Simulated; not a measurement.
# Quasiparticle gap of Ge5H (hydrogen-terminated (111) film, 10 layers), part 2 of 2

Wanted: the fundamental gap of Ge5H (hydrogen-terminated (111) film, 10 layers) with a many-body correction, and what it costs.

HSE06, then G0W0 on it, plane waves, PAW. Known limits of the many-body steps: not at the basis limit; coarse mesh for a sheet; no spin-orbit coupling.

So far. Step 2 (The starting point: HSE06): The gap is direct, at Γ.

In doubt: masses and optical values from hybrid runs of this build are listed as unsure, which bears on the screening that GW takes from such a start.

## (3) One-shot GW

Now the one-shot GW correction: screening in the RPA, then the self-energy of the levels asked for. This step takes PAW set soft_1 files.

This step: G0W0 on HSE06, plane waves, PAW; PAW set soft_1.

input.yaml

```yaml
crystal:
  lattice:
    - [4.000810168, 0.0, 0.0]
    - [-2.000405084, 3.4648032412, 0.0]
    - [0.0, 0.0, 57.0]
  atoms:
    - { symbol: Ge, position: [0.3333333333, 0.6666666667, 0.3788484004] }
    - { symbol: Ge, position: [0.0, 0.0, 0.3925667021] }
    - { symbol: Ge, position: [0.0, 0.0, 0.4354536141] }
    - { symbol: Ge, position: [0.6666666667, 0.3333333333, 0.4498048235] }
    - { symbol: Ge, position: [0.6666666667, 0.3333333333, 0.4928244269] }
    - { symbol: Ge, position: [0.3333333333, 0.6666666667, 0.5071755731] }
    - { symbol: Ge, position: [0.3333333333, 0.6666666667, 0.5501951765] }
    - { symbol: Ge, position: [0.0, 0.0, 0.5645463859] }
    - { symbol: Ge, position: [0.0, 0.0, 0.6074332979] }
    - { symbol: Ge, position: [0.6666666667, 0.3333333333, 0.6211515996] }
    - { symbol: H, position: [0.3333333333, 0.6666666667, 0.3516051831] }
    - { symbol: H, position: [0.6666666667, 0.3333333333, 0.6483948169] }
  periodic: [true, true, false]
kpoints:
  mp_grid: { grid: [6, 6, 1] }
hamiltonian:
  xc: hse06
  pseudopotentials: { kind: paw, paw: { folder: soft_1 } }
scf:
  occupations: { method: fixed }
gw:
  n_empty_bands: 541
  ecut_chi: 45
  qp_bands: [v4, c4]
  qp_kpoints: band_edges
  screening: { model: contour_deformation }
```

Started as:

```
$ dft run input.yaml --threads 3 --pin off --max-ram 92160MiB --backend cuda --events-out ev --progress --plain --runs-dir out --devices 1 --max-vram 13GiB
```

Numbers of over 12 decimals in the logs are rounded to 6 here.

The log of the run:

```text
GPUs: using 1 of 1 available (devices: 1).
[...]
GPU FFT provider: cuFFT
GPU libraries: cuBLAS 13.8.2, cuFFT 12.4.0, cuSOLVER 12.3.4
Crystal: 12 atoms, lattice volume = 790.135 Å³
Basis set: ecut = 420 eV, 15563 PW (Γ)
Bands: 86, of which v1, the nominal top of the filled ones, is band 71 counted from 1 (70 counted from 0)
Symmetry: 12 space group operations
[...]
k-points: 7 of 36
[...]
GPU buffer pool allocated for 279936 grid points (all kernels)
[...]
SCF iter   9: F=-42980.939714 eV  HF=-42980.939718 eV  |F-HF|=3.98e-6  |Δ(HF+E_count)|=   9.82e-6  Δρ=1.06e-5  dr2=3.50e-6  ethr=7.74e-8  ⟨swp⟩=4.1  Hψ=1494  notcnv=0
SCF 1 stopped early in 9 iterations: F = -42980.939714 eV  dr2 = 3.50e-6
[...]
GPU FFT provider: cuFFT
GPU libraries: cuBLAS 13.8.2, cuFFT 12.4.0, cuSOLVER 12.3.4
[...]
GPU buffer pool allocated for 279936 grid points (all kernels)
[...]
Frozen-core exchange: fock
SCF iter   1: F=—  HF=-42989.994934 eV  |F-HF|=—  |Δ(HF+E_count)|=         —  Δρ=4.98e-3  dr2=6.48e-2  ethr=2.46e-8  ⟨swp⟩=14.9  Hψ=4421  notcnv=0
[...]
SCF iter   8: F=-42989.954376 eV  HF=-42989.954397 eV  |F-HF|=2.05e-5  |Δ(HF+E_count)|=   8.67e-6  Δρ=9.49e-6  dr2=2.24e-5  ethr=1.04e-8  ⟨swp⟩=3.7  Hψ=1484  notcnv=0
SCF 2 stopped early in 8 iterations: F = -42989.954376 eV  dr2 = 2.24e-5
hybrid outer 1: dexx = +5.405e-2 eV, tail = 3.71e-4 eV
GPU FFT provider: cuFFT
GPU libraries: cuBLAS 13.8.2, cuFFT 12.4.0, cuSOLVER 12.3.4
GPU buffer pool allocated for 279936 grid points (all kernels)
[...]
Frozen-core exchange: fock
SCF iter   1: F=—  HF=-42989.956139 eV  |F-HF|=—  |Δ(HF+E_count)|=         —  Δρ=4.93e-5  dr2=9.81e-6  ethr=1.31e-6  ⟨swp⟩=3.6  Hψ=1407  notcnv=0
[...]
SCF iter   5: F=-42989.956148 eV  HF=-42989.956148 eV  |F-HF|=5.59e-9  |Δ(HF+E_count)|=   1.16e-8  Δρ=3.96e-7  dr2=1.60e-8  ethr=4.48e-11  ⟨swp⟩=3.6  Hψ=1441  notcnv=0
SCF 3 converged in 5 iterations: F = -42989.956148 eV  dr2 = 1.60e-8
[...]
NSCF: frozen V_eff on 7 k-points
Exchange-term sweep: 0 of 7 (spin, k) points
Exchange-term sweep: 1 of 7 (spin, k) points, by pair densities for want of memory
Exchange-term sweep: 2 of 7 (spin, k) points, by pair densities for want of memory
Exchange-term sweep: 3 of 7 (spin, k) points, by pair densities for want of memory
Exchange-term sweep: 4 of 7 (spin, k) points, by pair densities for want of memory
Exchange-term sweep: 5 of 7 (spin, k) points, by pair densities for want of memory
Exchange-term sweep: 6 of 7 (spin, k) points, by pair densities for want of memory
Exchange-term sweep: 7 of 7 (spin, k) points, by pair densities for want of memory
G₀W₀ screening: q 1/7
[... further progress lines ...]
[...]
Free energy (F): -42989.956149 eV
Frozen-core exchange: fock
[...]
Internal energy: -42989.956149 eV  (E = F + TS)
E sigma→0 (E₀):  -42989.956149 eV
Fermi energy:    -4.626159 eV
[...]
--- Band table (eV; the first three rows and the last of 7) ---
  k-point 0: bands = [... 67 lower, -4.9752, -4.9752, -4.6262, -4.6262, -3.6253, -3.4563, -3.2396, -3.1121, ... 3 higher]
  k-point 1: bands = [... 67 lower, -5.9449, -5.5243, -5.4799, -5.0969, -2.4311, -2.2277, -2.1982, -2.0706, ... 3 higher]
  k-point 2: bands = [... 67 lower, -6.7520, -6.2606, -6.2092, -5.8583, -3.0953, -2.9739, -2.7425, -2.3750, ... 3 higher]
  k-point 6: bands = [... 67 lower, -7.4849, -7.2556, -7.2556, -7.1663, -2.0190, -2.0190, -1.9547, -0.8847, ... 3 higher]
  the weakly bound empty levels are not read free of the cell's end (exact_exchange)
  guard bands above this table: 8 of the run's 86 bands. The solve was not asked for them (output.publish_guard_bands: true or output.eigenvalues: true publishes all)
--- G₀W₀: contour deformation, 7 samples at zero and on the imaginary axis and 2 off it, 36 q-points, 541 empty bands' worth ---
  eigenvalues of the whole cell's RPA ε∞ on this k-mesh (on a slab, of 1 + 4πα/V) = 1.2704, 5.7751, 5.7751; static W/v taken at q = 0 is 0.320283
  bands read: the sum over 612 bands ends inside a degenerate multiplet in 1 slot, whose members it reads at an even weight; the widest, k=6: bands 612 to 613 (counted from 1) at 1/2 each
  gw.qp_kpoints: band_edges: 5 of 7 stored k-points solved, in 1 pass; an edge of the gap read off the rows below is read off those points alone
    valence top: of the k-points left out ik 4 came nearest to being solved in a further pass, in band 71 (counted from 1, as in the quasiparticle table): it holds the edge there only if its correction is more favourable than any solved in that band by at least 1.031 eV; those differ by 0.052 eV
    conduction bottom: of the k-points left out ik 5 came nearest to being solved in a further pass, in band 72 (counted from 1, as in the quasiparticle table): it holds the edge there only if its correction is more favourable than any solved in that band by at least 0.883 eV; those differ by 0.291 eV
    ik  band        ε_KS         Σx   Σc(E_QP)       V_xc       Z   E_QP_lin       E_QP  E_QP is
     0    68     -4.9752   -15.2795     1.1069   -14.3132  0.7747    -4.8350    -4.8346  root
     0    69     -4.9752   -15.2795     1.1069   -14.3132  0.7747    -4.8350    -4.8346  root
     0    70     -4.6262   -15.3402     1.0168   -14.4962  0.7792    -4.4539    -4.4534  root
     0    71     -4.6262   -15.3402     1.0168   -14.4962  0.7792    -4.4539    -4.4534  root
     0    72     -3.6253    -9.8450    -3.0477   -13.3411  0.7820    -3.1723    -3.1769  root
     0    73     -3.4563    -9.8138    -3.0452   -13.3298  0.7798    -2.9802    -2.9855  root
     0    74     -3.2396   -10.8889    -2.9932   -14.4884  0.7802    -2.6239    -2.6334  root
     0    75     -3.1121   -10.6689    -3.0687   -14.2852  0.7795    -2.5572    -2.5646  root
     1    68     -5.9449   -15.0974     1.3711   -13.8406  0.7657    -5.8309    -5.8306  root
     1    69     -5.5243   -14.8972     1.1550   -13.9200  0.7743    -5.3471    -5.3465  root
     1    70     -5.4799   -15.1535     1.2297   -14.0537  0.7709    -5.3503    -5.3500  root
     1    71     -5.0969   -15.2267     1.1251   -14.2659  0.7760    -4.9331    -4.9326  root
     1    72     -2.4311    -9.7078    -3.1727   -13.3384  0.7787    -1.9682    -1.9733  root
     1    73     -2.2277    -7.8523    -3.3116   -11.3942  0.7771    -1.9962    -1.9974  root
     1    74     -2.1982    -8.5613    -3.3615   -12.2212  0.7763    -1.8980    -1.8999  root
     1    75     -2.0706    -8.5475    -3.3166   -12.2212  0.7730    -1.7103    -1.7135  root
     2    68     -6.7520   -15.0604     1.6414   -13.5246  0.7579    -6.6466    -6.6463  root
     2    69     -6.2606   -15.1065     1.4868   -13.7388  0.7642    -6.1418    -6.1414  root
     2    70     -6.2092   -14.9426     1.3786   -13.7263  0.7693    -6.0473    -6.0469  root
     2    71     -5.8583   -15.1679     1.3707   -13.9510  0.7706    -5.7050    -5.7043  root
     2    72     -3.0953    -7.5091    -3.2028   -10.8786  0.7831    -2.9280    -2.9285  root
     2    73     -2.9739    -9.2605    -3.0991   -12.7361  0.7812    -2.5942    -2.5974  root
     2    74     -2.7425    -7.5363    -3.3107   -11.0407  0.7799    -2.5480    -2.5489  root
     2    75     -2.3750    -7.8324    -3.2938   -11.3845  0.7767    -2.1147    -2.1166  root
     3    68     -7.0703   -15.0721     1.7530   -13.4262  0.7544    -6.9636    -6.9632  root
     3    69     -6.5746   -15.1149     1.5961   -13.6379  0.7607    -6.4558    -6.4555  root
     3    70     -6.5232   -15.0055     1.5095   -13.6573  0.7652    -6.3625    -6.3619  root
     3    71     -6.1693   -15.1721     1.4782   -13.8475  0.7681    -6.0161    -6.0158  root
     3    72     -3.2020    -9.1767    -3.0707   -12.6024  0.7820    -2.8442    -2.8470  root
     3    73     -3.1384    -7.6266    -3.2652   -11.0670  0.7831    -2.9625    -2.9632  root
     3    74     -2.9210    -7.3819    -3.2835   -10.8391  0.7806    -2.7467    -2.7474  root
     3    75     -2.7247    -6.9898    -3.3382   -10.4538  0.7830    -2.5985    -2.5988  root
     6    68     -7.4849   -14.7197     1.8106   -12.9965  0.7507    -7.3978    -7.3976  root
     6    69     -7.2556   -14.8093     1.7433   -13.2055  0.7560    -7.1164    -7.1161  root
     6    70     -7.2556   -14.8093     1.7433   -13.2055  0.7560    -7.1164    -7.1161  root
     6    71     -7.1663   -14.8841     1.7377   -13.2677  0.7559    -7.0455    -7.0451  root
     6    72     -2.0190    -7.3932    -3.4568   -11.0270  0.7795    -1.8413    -1.8420  root
     6    73     -2.0190    -7.3932    -3.4568   -11.0270  0.7795    -1.8413    -1.8420  root
     6    74     -1.9547    -7.4150    -3.4636   -11.0687  0.7790    -1.7640    -1.7647  root
     6    75     -0.8847    -7.6467    -3.6700   -11.6187  0.7649    -0.5795    -0.5827  root
```

Wall time 5.1 min (1 × NVIDIA H100 80GB HBM3 (shared by 6 runs) with 3 threads of AMD EPYC 7R13 (Zen 3), shared host); peak memory 4.4 GiB.

This step gave:

```
bands summed                                 : 612
plane waves in the screening matrix          : 531
q-points in the mesh                         : 36
G0W0 gap on the mesh                         : 1.276 eV
k of the valence top                         : 0, 0, 0
k of the conduction bottom                   : 0, 0, 0
starting gap on the mesh                     : 1.001 eV
Z at the valence top                         : 0.7792
Z at the conduction bottom                   : 0.7820
least direct G0W0 gap on the computed points : 1.276 eV
```

The gap on the mesh goes from 1.00 eV to 1.28 eV, a correction of +0.28 eV. Between the two edge states, bare exchange in place of the xc potential would open the gap by 4.34 eV, and correlation takes back 4.06 eV.

Limits: finite bands, cutoff and mesh; coarse mesh for a sheet; no spin-orbit coupling. v1 is the top filled band, c1 the lowest empty one. Levels before and after the correction, in eV, zero at the valence-band top of each column:

```
       conduction bottom  valence top
HSE06               1.00         0.00
 G0W0               1.28         0.00
```

```
         level  occupation  energy (eV)
HSE06  Γ v4-v3           2       -0.349
HSE06  Γ v2-v1           2        0.000
HSE06     Γ c1           0        1.001
HSE06     Γ c2           0        1.170
HSE06     Γ c3           0        1.387
HSE06     Γ c4           0        1.514
 G0W0  Γ v4-v3           2       -0.381
 G0W0  Γ v2-v1           2        0.000
 G0W0     Γ c1           0        1.276
 G0W0     Γ c2           0        1.468
 G0W0     Γ c3           0        1.820
 G0W0     Γ c4           0        1.889
```

How the two edges are built up, in eV (the quasiparticle level is the starting level plus Σx plus Σc less Vxc):

```
 run               edge  start      Σx     Σc     Vxc     Z     QP
G0W0        valence top  -4.63  -15.34   1.02  -14.50  0.78  -4.45
G0W0  conduction bottom  -3.63   -9.85  -3.05  -13.34  0.78  -3.18
```

For a hybrid start, Vxc holds its share of exact exchange.

## (4) Results

| Property | Result |
| --- | --- |
| HSE06 gap | 1.00 eV, direct |
| G0W0 gap on the mesh | 1.28 eV, from k = Γ to k = Γ |
| GW settings | 6×6×1 mesh, 541 empty bands, screening to 45 eV, PAW set soft_1 files |
| known limits | not at the basis limit; coarse mesh for a sheet; no spin-orbit coupling |

G0W0 changes the gap by +0.28 eV, from 1.00 eV to 1.28 eV on the mesh: the valence edge shifts by +0.17 eV and the conduction edge by +0.45 eV on the run's own scale; in a sheet such absolute shifts are far from their band limit. Z is 0.78 and 0.78 at the edges, as usual for well-defined quasiparticles. The GW step took 5.1 min, about 2.5 times the 2 min of the HSE06 step. Bands and cutoff are finite, so the gap is not at the basis limit. The miss can reach some tenths of an eV and take either sign; the mesh is an error of its own. In a film the band edges may be surface states, so its gap need not approach the bulk's. At these cutoffs the gaps of films stand short of the band limit, often by tenths of an eV, while the trend with thickness is less touched. The mesh in the plane is coarse for a sheet; gap and any exciton binding can still move on denser ones. The many-body steps are scalar-relativistic: spin-orbit coupling is not in them.

[Paths, hosts, dates, memory and timing lines, banners, echoed tables and standing remarks are left out of the program output.]

[Logs are printed without paths, hosts, clocks, repeated set-up lines and the standing remarks that a program may print on its own settings, such as how far it seeks lower states.]

[Runs of the session that timed out or met a known fault of the program may be left out.]

[Cells called generated may have been cut or substituted from an entry of the Crystallography Open Database or the Materials Project.]

[Hosts, paths, dates, database ids (printed as entryN), source tags and the programs' standing remarks are cut or masked in the printed files.]
